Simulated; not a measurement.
# Dielectric response of CaF2 (111) films, part 3 of 6

Aim: the electronic and static ε of fluorite CaF2 (111) from films of several thicknesses in a field.

Plane-wave DFT, PBE, built-in PAW (the session's first sound run).

So far, equivalent conductor thickness p/(ε₀AE) (Å): step 6 (response with the atoms held, 6 atoms, units 2) 3.75; step 9 (ions relaxed) 6.29.

## (10) Relaxation, 9 atoms, units 3

This step: plane-wave DFT, PBE, built-in PAW.

System of this step: CaF2 (111), 3 units. The cell holds 9 atoms: 6 F and 3 Ca. Its edges and angles: a = 3.861 Å, b = 3.861 Å, c = 25.881 Å, α = 90.0°, β = 90.0°, γ = 120.0°. It derives from CaF2 (fluorite CaF2). Vacuum lies along c.

The next thickness, treated alike, so that differences show the interior and the faces cancel.

Contents of input.yaml:

```yaml
crystal:
  lattice:
    - [3.86080303, 0.0, 0.0]
    - [-1.93040151, 3.3435535, 0.0]
    - [0.0, 0.0, 25.8808311744]
  atoms:
    - { symbol: F, position: [0.66666667, 0.33333333, 0.3477477187] }
    - { symbol: Ca, position: [0.33333333, 0.66666667, 0.378198175] }
    - { symbol: F, position: [0.0, 0.0, 0.4086486312] }
    - { symbol: F, position: [0.33333333, 0.66666667, 0.4695495437] }
    - { symbol: Ca, position: [0.0, 0.0, 0.5] }
    - { symbol: F, position: [0.66666667, 0.33333333, 0.5304504563] }
    - { symbol: F, position: [0.0, 0.0, 0.5913513688] }
    - { symbol: Ca, position: [0.66666667, 0.33333333, 0.621801825] }
    - { symbol: F, position: [0.33333333, 0.66666667, 0.6522522813] }
kpoints:
  mp_grid: { grid: [12, 12, 1] }
hamiltonian:
  xc: pbe
scf:
  occupations: { method: fixed }
  convergence: { dr2_threshold: 1.0e-09 }
efield:
  axis: 3
  dipole_correction: true
  ramp_position: 0.97
  ramp_width: 0.06
relax:
  f_tol: 0.003
  max_steps: 100
output:
  write_potential: true
  write_density: true
  volumetric_format: npy
```

On the command line:

```bash
dft run input.yaml --threads 4 --pin off --max-ram 16384MiB --backend cpu --events-out ev --progress --plain --runs-dir out
```

Numbers of over 12 decimals in the logs are rounded to 6 here.

Output:

```text
[...]
Crystal: 9 atoms, lattice volume = 334.091 Å³
Basis set: ecut = 420 eV, 6591 PW (Γ), exchange–correlation on 54×54×360 points (8 copies of the dense FFT grid, shifted against one another)
Bands: 45, of which v1, the nominal top of the filled ones, is band 36 counted from 1 (35 counted from 0)
Symmetry: 6 space group operations
[...]
- { symbol: F, position: [0.333333, 0.666667, 0.468559] }
    - { symbol: Ca, position: [0, 0, 0.500000] }
    - { symbol: F, position: [0.666667, 0.333333, 0.531441] }
    - { symbol: F, position: [2.1463535278826508e-19, 2.1463535278823769e-19, 0.592217] }
    - { symbol: Ca, position: [0.666667, 0.333333, 0.623598] }
    - { symbol: F, position: [0.333333, 0.666667, 0.655618] }
[key lines of the parts left out:]
SCF converged after 6 iterations
Free energy (F): -10318.865905 eV
Fermi energy:    -3.904251 eV
Dipole field:    D = 0.000000 V/Å  (p = 0.000000 e·Å, saw-weighted, corrected)
Work function:   Φ+ = 8.1340 eV   Φ− = 8.1340 eV
```

Elapsed: 26 s, on 4 threads of Arm Neoverse V1, shared host; peak memory 0.73 GiB.

Relaxation path:

```
step  energy less that of the first step (eV)  largest force component (eV/Å)
   1                                   0.0000                          0.1692
   2                                  -0.0127                          0.0634
   3                                  -0.0143                          0.0195
   4                                  -0.0145                          0.0080
   5                                  -0.0145                          0.0011
```

Forces are held to the 6 operations that the run works with; a distortion that breaks them can't arise in this run.

The atoms that moved most (Å):

```
atom     dx     dy      dz  length
  F1  0.000  0.000  -0.087   0.087
  F9  0.000  0.000   0.087   0.087
 Ca8  0.000  0.000   0.046   0.046
 Ca2  0.000  0.000  -0.046   0.046
  F4  0.000  0.000  -0.026   0.026
  F6  0.000  0.000   0.026   0.026
  F7  0.000  0.000   0.022   0.022
  F3  0.000  0.000  -0.022   0.022
```

The relaxation took 5 steps and lowered the energy by 0.014 eV; the largest force on the free atoms ends at 0.0011 eV/Å.

The gap is 6.70 eV, with the valence edge 8.13 eV and the conduction edge 1.43 eV under the upper vacuum level.

## (11) Single point on the relaxed film, 9 atoms, units 3

The next thickness, treated alike, so that differences show the interior and the faces cancel.

input.yaml, the sections that differ from step 10:

```yaml
crystal:
  lattice:
    - [3.8608030283, -2.9e-09, 0.0]
    - [-1.9304015116, 3.3435535029, 0.0]
    - [0.0, 0.0, 25.8808311744]
  atoms:
    - { symbol: F, position: [0.6666666667, 0.3333333333, 0.3443817084] }
    - { symbol: Ca, position: [0.3333333333, 0.6666666667, 0.3764016362] }
    - { symbol: F, position: [0.0, 0.0, 0.4077834409] }
    - { symbol: F, position: [0.3333333333, 0.6666666667, 0.4685588816] }
    - { symbol: Ca, position: [0.0, 0.0, 0.5] }
    - { symbol: F, position: [0.6666666667, 0.3333333333, 0.5314411181] }
    - { symbol: F, position: [0.0, 0.0, 0.5922165592] }
    - { symbol: Ca, position: [0.6666666667, 0.3333333333, 0.6235983641] }
    - { symbol: F, position: [0.3333333333, 0.6666666667, 0.6556182915] }
output:
  eigenvalues: true
  write_potential: true
  write_density: true
  volumetric_format: npy
  elf: true
# kpoints, hamiltonian, scf, efield: as in step 10
# relax: removed
```

Output:

```text
[...]
Crystal: 9 atoms, lattice volume = 334.091 Å³
Basis set: ecut = 420 eV, 6591 PW (Γ)
Bands: 45, of which v1, the nominal top of the filled ones, is band 36 counted from 1 (35 counted from 0)
Symmetry: 6 space group operations
k-points: 19 of 144 (time reversal used)
[...]
k-point 1: bands = [... 32 lower, -4.1794, -4.1328, -4.1296, -4.1255, 2.9194, 3.0831, 4.1254, 4.5061, ... 5 higher]
  k-point 2: bands = [... 32 lower, -4.1462, -4.1382, -4.1163, -4.0933, 3.2502, 3.3663, 4.3968, 4.7038, ... 5 higher]
  k-point 18: bands = [... 32 lower, -4.1660, -4.1471, -3.9792, -3.9792, 4.4930, 4.4930, 4.8536, 4.8817, ... 5 higher]
[key lines of the parts left out:]
SCF converged after 8 iterations
Free energy (F): -10318.866396 eV
Fermi energy:    -3.904249 eV
Dipole field:    D = 0.000000 V/Å  (p = 0.000000 e·Å, saw-weighted, corrected)
Work function:   Φ+ = 8.1339 eV   Φ− = 8.1339 eV
```

Run time: 9.4 s. Hardware: 4 threads; peak memory 0.79 GiB.

The gap is 6.70 eV, with the valence edge 8.13 eV and the conduction edge 1.43 eV under the upper vacuum level.

## (12) Atoms held, 9 atoms, units 3, field 0.05 V/Å

Changes to input.yaml since step 11:

```diff
@@ -21,3 +21,3 @@
   occupations: { method: fixed }
-  convergence: { dr2_threshold: 1.0e-09 }
+  convergence: { dr2_threshold: 1.0e-10 }
 efield:
@@ -27,4 +27,4 @@
   ramp_width: 0.06
+  amplitude: 0.05
 output:
-  eigenvalues: true
   write_potential: true
@@ -32,2 +32 @@
   volumetric_format: npy
-  elf: true
```

Output:

```text
[...]
Crystal: 9 atoms, lattice volume = 334.091 Å³
Basis set: ecut = 420 eV, 6591 PW (Γ)
Bands: 45, of which v1, the nominal top of the filled ones, is band 36 counted from 1 (35 counted from 0)
Symmetry: 6 space group operations
k-points: 19 of 144 (time reversal used)
[...]
k-point 0: bands = [... 32 lower, -4.2200, -4.1203, -4.0689, -4.0689, 2.7329, 3.0392, 3.9752, 4.3313, ... 5 higher]
  k-point 1: bands = [... 32 lower, -4.2289, -4.0987, -4.0776, -4.0749, 2.8487, 3.1468, 4.0790, 4.4125, ... 5 higher]
  k-point 2: bands = [... 32 lower, -4.1910, -4.1036, -4.0981, -4.0300, 3.1628, 3.4477, 4.3635, 4.6038, ... 5 higher]
  k-point 18: bands = [... 32 lower, -4.1299, -4.1050, -4.0462, -3.9034, 4.4598, 4.5226, 4.7881, 4.9468, ... 5 higher]
[key lines of the parts left out:]
SCF converged after 12 iterations
Free energy (F): -10318.866891 eV
Fermi energy:    -3.855240 eV
Dipole field:    D = 0.010715 V/Å  (p = 0.019783 e·Å, saw-weighted, corrected)
```

It took 11 s on 4 threads; peak memory 0.77 GiB; 43 s of CPU time.

The dipole is 0.0198 e·Å, and the gap on the mesh 6.588 eV.

## (13) Atoms held, 9 atoms, units 3, field -0.05 V/Å

Changes to input.yaml since step 12:

```diff
@@ -27,3 +27,3 @@
   ramp_width: 0.06
-  amplitude: 0.05
+  amplitude: -0.05
 output:
```

Output:

```text
[...]
Crystal: 9 atoms, lattice volume = 334.091 Å³
Basis set: ecut = 420 eV, 6591 PW (Γ)
Bands: 45, of which v1, the nominal top of the filled ones, is band 36 counted from 1 (35 counted from 0)
Symmetry: 6 space group operations
k-points: 19 of 144 (time reversal used)
[...]
k-point 0: bands = [... 32 lower, -4.2200, -4.1203, -4.0689, -4.0689, 2.7329, 3.0392, 3.9752, 4.3313, ... 5 higher]
  k-point 1: bands = [... 32 lower, -4.2289, -4.0987, -4.0776, -4.0749, 2.8487, 3.1468, 4.0790, 4.4125, ... 5 higher]
  k-point 2: bands = [... 32 lower, -4.1910, -4.1036, -4.0981, -4.0300, 3.1628, 3.4477, 4.3635, 4.6038, ... 5 higher]
  k-point 18: bands = [... 32 lower, -4.1299, -4.1050, -4.0462, -3.9034, 4.4598, 4.5226, 4.7881, 4.9468, ... 5 higher]
[key lines of the parts left out:]
SCF converged after 12 iterations
Free energy (F): -10318.866891 eV
Fermi energy:    -3.855240 eV
Dipole field:    D = -0.010715 V/Å  (p = -0.019783 e·Å, saw-weighted, corrected)
```

Run time: 11 s. Hardware: 4 threads; peak memory 0.77 GiB.

The dipole is -0.0198 e·Å, and the gap on the mesh 6.588 eV.

## (14) Response with the atoms held, 9 atoms, units 3

This step: plane-wave DFT, PBE, built-in PAW; response to a field along the normal, atoms held.

Local field over the applied field, running mean. From the potentials at -0.05 and 0.05 V/Å; running mean over 3.152 Å, taken twice. Local field over applied field against z:

z (Å), local field over applied field and a bar from the least value:
```
      4.5      0.998 ##############################
      5.0      0.993 ##############################
      5.5      0.982 #############################
      6.0      0.959 ############################
      6.5      0.921 ##########################
      7.0      0.867 #######################
      7.5      0.800 ###################
      8.0      0.723 ###############
      8.5      0.645 ###########
      9.0      0.575 #######
      9.5      0.519 ####
     10.0      0.479 ##
     10.5      0.454 #
     11.0      0.442 
     11.5      0.438 
     12.0      0.437 
     12.5      0.438 
     13.0      0.438 
     13.5      0.438 
     14.0      0.437 
     14.5      0.438 
     15.0      0.444 
     15.5      0.459 #
     16.0      0.487 ###
     16.5      0.531 #####
     17.0      0.591 ########
     17.5      0.663 ############
     18.0      0.742 ################
     18.5      0.817 ####################
     19.0      0.881 ########################
     19.5      0.931 ##########################
     20.0      0.965 ############################
     20.5      0.985 #############################
     21.0      0.995 ##############################
     21.5      0.998 ##############################
```

The induced dipole is that of a conductor 5.55 Å thick.

## (15) Relaxing the film, 12 atoms, units 4

This step: plane-wave DFT, PBE, built-in PAW.

System of this step: CaF2 (111), 4 units. The cell holds 12 atoms: 8 F and 4 Ca. Its edges and angles: a = 3.861 Å, b = 3.861 Å, c = 29.033 Å, α = 90.0°, β = 90.0°, γ = 120.0°. It derives from CaF2 (fluorite CaF2). Vacuum lies along c.

The next thickness, treated alike, so that differences show the interior and the faces cancel.

Contents of input.yaml:

```yaml
crystal:
  lattice:
    - [3.86080303, 0.0, 0.0]
    - [-1.93040151, 3.3435535, 0.0]
    - [0.0, 0.0, 29.0331636442]
  atoms:
    - { symbol: F, position: [0.66666667, 0.33333333, 0.3099903307] }
    - { symbol: Ca, position: [0.33333333, 0.66666667, 0.3371345692] }
    - { symbol: F, position: [0.0, 0.0, 0.3642788077] }
    - { symbol: F, position: [0.33333333, 0.66666667, 0.4185672846] }
    - { symbol: Ca, position: [0.0, 0.0, 0.4457115231] }
    - { symbol: F, position: [0.66666667, 0.33333333, 0.4728557615] }
    - { symbol: F, position: [0.0, 0.0, 0.5271442385] }
    - { symbol: Ca, position: [0.66666667, 0.33333333, 0.5542884769] }
    - { symbol: F, position: [0.33333333, 0.66666667, 0.5814327154] }
    - { symbol: F, position: [0.66666667, 0.33333333, 0.6357211923] }
    - { symbol: Ca, position: [0.33333333, 0.66666667, 0.6628654308] }
    - { symbol: F, position: [0.0, 0.0, 0.6900096693] }
kpoints:
  mp_grid: { grid: [12, 12, 1] }
hamiltonian:
  xc: pbe
scf:
  occupations: { method: fixed }
  convergence: { dr2_threshold: 1.0e-09 }
efield:
  axis: 3
  dipole_correction: true
  ramp_position: 0.97
  ramp_width: 0.06
relax:
  f_tol: 0.003
  max_steps: 100
output:
  write_potential: true
  write_density: true
  volumetric_format: npy
```

Output:

```text
[...]
Crystal: 12 atoms, lattice volume = 374.783 Å³
Basis set: ecut = 420 eV, 7381 PW (Γ), exchange–correlation on 54×54×400 points (8 copies of the dense FFT grid, shifted against one another)
Bands: 60, of which v1, the nominal top of the filled ones, is band 48 counted from 1 (47 counted from 0)
Symmetry: 6 space group operations
[...]
- { symbol: Ca, position: [0, 0, 0.444640] }
    - { symbol: F, position: [0.666667, 0.333333, 0.472508] }
    - { symbol: F, position: [0, 0, 0.527492] }
    - { symbol: Ca, position: [0.666667, 0.333333, 0.555360] }
    - { symbol: F, position: [0.333333, 0.666667, 0.583392] }
    - { symbol: F, position: [0.666667, 0.333333, 0.637519] }
    - { symbol: Ca, position: [0.333333, 0.666667, 0.665510] }
    - { symbol: F, position: [0, 0, 0.694049] }
[key lines of the parts left out:]
SCF converged after 5 iterations
Free energy (F): -13758.674238 eV
Fermi energy:    -3.113220 eV
Dipole field:    D = 0.000000 V/Å  (p = 0.000000 e·Å, saw-weighted, corrected)
Work function:   Φ+ = 8.1432 eV   Φ− = 8.1432 eV
```

Run time: 45 s. Hardware: 4 threads; peak memory 0.9 GiB; 2.9 min of CPU time.

Relaxation path:

| step | energy less that of the first step (eV) | largest force component (eV/Å) |
| --- | --- | --- |
| 1 | 0.0000 | 0.1692 |
| 2 | -0.0174 | 0.0653 |
| 3 | -0.0197 | 0.0282 |
| 4 | -0.0201 | 0.0046 |
| 5 | -0.0201 | 0.0009 |

Forces are held to the 6 operations that the run works with; a distortion that breaks them can't arise in this run.

The atoms that moved most (Å):

```csv
atom,dx,dy,dz,length
F1,0.000,0.000,-0.117,0.117
F12,0.000,0.000,0.117,0.117
Ca11,0.000,0.000,0.077,0.077
Ca2,0.000,0.000,-0.077,0.077
F4,0.000,0.000,-0.057,0.057
F9,0.000,0.000,0.057,0.057
F3,0.000,0.000,-0.052,0.052
F10,0.000,0.000,0.052,0.052
```

The relaxation took 5 steps and lowered the energy by 0.020 eV; the largest force on the free atoms ends at 8.6e-4 eV/Å.

The gap is 6.74 eV, with the valence edge 8.14 eV and the conduction edge 1.40 eV under the upper vacuum level.

## (16) The relaxed film, single point, 12 atoms, units 4

The next thickness, treated alike, so that differences show the interior and the faces cancel.

Contents of input.yaml:

```yaml
crystal:
  lattice:
    - [3.8608030283, -2.9e-09, 0.0]
    - [-1.9304015116, 3.3435535029, 0.0]
    - [0.0, 0.0, 29.0331636442]
  atoms:
    - { symbol: F, position: [0.6666666667, 0.3333333333, 0.3059510941] }
    - { symbol: Ca, position: [0.3333333333, 0.6666666667, 0.3344904709] }
    - { symbol: F, position: [0.0, 0.0, 0.3624809066] }
    - { symbol: F, position: [0.3333333333, 0.6666666667, 0.4166082631] }
    - { symbol: Ca, position: [0.0, 0.0, 0.4446399191] }
    - { symbol: F, position: [0.6666666667, 0.3333333333, 0.4725080381] }
    - { symbol: F, position: [0.0, 0.0, 0.5274919711] }
    - { symbol: Ca, position: [0.6666666667, 0.3333333333, 0.5553600819] }
    - { symbol: F, position: [0.3333333333, 0.6666666667, 0.5833917325] }
    - { symbol: F, position: [0.6666666667, 0.3333333333, 0.6375190896] }
    - { symbol: Ca, position: [0.3333333333, 0.6666666667, 0.6655095295] }
    - { symbol: F, position: [0.0, 0.0, 0.6940489036] }
kpoints:
  mp_grid: { grid: [12, 12, 1] }
hamiltonian:
  xc: pbe
scf:
  occupations: { method: fixed }
  convergence: { dr2_threshold: 1.0e-09 }
efield:
  axis: 3
  dipole_correction: true
  ramp_position: 0.97
  ramp_width: 0.06
output:
  eigenvalues: true
  write_potential: true
  write_density: true
  volumetric_format: npy
```

Output:

```text
[...]
Crystal: 12 atoms, lattice volume = 374.783 Å³
Basis set: ecut = 420 eV, 7381 PW (Γ)
Bands: 60, of which v1, the nominal top of the filled ones, is band 48 counted from 1 (47 counted from 0)
Symmetry: 6 space group operations
k-points: 19 of 144 (time reversal used)
[...]
k-point 1: bands = [... 44 lower, -3.3584, -3.3438, -3.3373, -3.3335, 3.7531, 3.8283, 4.6822, 5.2309, ... 8 higher]
  k-point 2: bands = [... 44 lower, -3.3612, -3.3581, -3.3089, -3.2998, 4.0797, 4.1269, 5.0112, 5.4498, ... 8 higher]
  k-point 18: bands = [... 44 lower, -3.3682, -3.3436, -3.1769, -3.1769, 5.2664, 5.3107, 5.3107, 5.6685, ... 8 higher]
[key lines of the parts left out:]
SCF converged after 8 iterations
Free energy (F): -13758.674913 eV
Fermi energy:    -3.113281 eV
Dipole field:    D = 0.000000 V/Å  (p = 0.000000 e·Å, saw-weighted, corrected)
Work function:   Φ+ = 8.1431 eV   Φ− = 8.1431 eV
```

Wall time 15 s (4 threads); peak memory 0.99 GiB; 58 s of CPU time.

The gap is 6.74 eV, with the valence edge 8.14 eV and the conduction edge 1.40 eV under the upper vacuum level.

## (17) Atoms held, 12 atoms, units 4, field 0.05 V/Å

Changes to input.yaml since step 16:

```diff
@@ -24,3 +24,3 @@
   occupations: { method: fixed }
-  convergence: { dr2_threshold: 1.0e-09 }
+  convergence: { dr2_threshold: 1.0e-10 }
 efield:
@@ -30,4 +30,4 @@
   ramp_width: 0.06
+  amplitude: 0.05
 output:
-  eigenvalues: true
   write_potential: true
```

Output:

```text
[...]
Crystal: 12 atoms, lattice volume = 374.783 Å³
Basis set: ecut = 420 eV, 7381 PW (Γ)
Bands: 60, of which v1, the nominal top of the filled ones, is band 48 counted from 1 (47 counted from 0)
Symmetry: 6 space group operations
k-points: 19 of 144 (time reversal used)
[...]
k-point 0: bands = [... 44 lower, -3.4403, -3.2884, -3.2341, -3.2341, 3.5122, 3.8309, 4.5473, 4.9798, ... 8 higher]
  k-point 1: bands = [... 44 lower, -3.4465, -3.2699, -3.2430, -3.2389, 3.6255, 3.9474, 4.6663, 5.0737, ... 8 higher]
  k-point 2: bands = [... 44 lower, -3.4191, -3.2724, -3.2696, -3.1937, 3.9344, 4.2653, 4.9944, 5.3394, ... 8 higher]
  k-point 18: bands = [... 44 lower, -3.3240, -3.2741, -3.2540, -3.0662, 5.2388, 5.2638, 5.3805, 5.5552, ... 8 higher]
[key lines of the parts left out:]
SCF converged after 12 iterations
Free energy (F): -13758.675567 eV
Fermi energy:    -3.020738 eV
Dipole field:    D = 0.012640 V/Å  (p = 0.026181 e·Å, saw-weighted, corrected)
```

Wall time 17 s (4 threads); peak memory 0.97 GiB.

The dipole is 0.0262 e·Å, and the gap on the mesh 6.533 eV.

## (18) Atoms held, 12 atoms, units 4, field -0.05 V/Å

Changes to input.yaml since step 17:

```diff
@@ -30,3 +30,3 @@
   ramp_width: 0.06
-  amplitude: 0.05
+  amplitude: -0.05
 output:
```

Output:

```text
[...]
Crystal: 12 atoms, lattice volume = 374.783 Å³
Basis set: ecut = 420 eV, 7381 PW (Γ)
Bands: 60, of which v1, the nominal top of the filled ones, is band 48 counted from 1 (47 counted from 0)
Symmetry: 6 space group operations
k-points: 19 of 144 (time reversal used)
[...]
k-point 0: bands = [... 44 lower, -3.4403, -3.2884, -3.2341, -3.2341, 3.5122, 3.8309, 4.5473, 4.9798, ... 8 higher]
  k-point 1: bands = [... 44 lower, -3.4465, -3.2699, -3.2430, -3.2389, 3.6255, 3.9474, 4.6663, 5.0737, ... 8 higher]
  k-point 2: bands = [... 44 lower, -3.4191, -3.2724, -3.2696, -3.1937, 3.9344, 4.2653, 4.9944, 5.3394, ... 8 higher]
  k-point 18: bands = [... 44 lower, -3.3240, -3.2741, -3.2540, -3.0662, 5.2388, 5.2638, 5.3805, 5.5552, ... 8 higher]
[key lines of the parts left out:]
SCF converged after 12 iterations
Free energy (F): -13758.675567 eV
Fermi energy:    -3.020738 eV
Dipole field:    D = -0.012640 V/Å  (p = -0.026181 e·Å, saw-weighted, corrected)
```

It took 17 s on 4 threads; peak memory 0.97 GiB; 68 s of CPU time.

The dipole is -0.0262 e·Å, and the gap on the mesh 6.533 eV.

(Part 3 of 6 ends here.)

[Logs are printed without paths, hosts, clocks, repeated set-up lines and the standing remarks that a program may print on its own settings, such as how far it seeks lower states.]

[Hosts, paths, dates, database ids (printed as entryN), source tags and the programs' standing remarks are cut or masked in the printed files.]

[Maps of the electrostatic potential energy from the program leave out the sawtooth potential of an applied field or a dipole correction, so their vacuum need not be flat; planar profiles and work functions include it.]
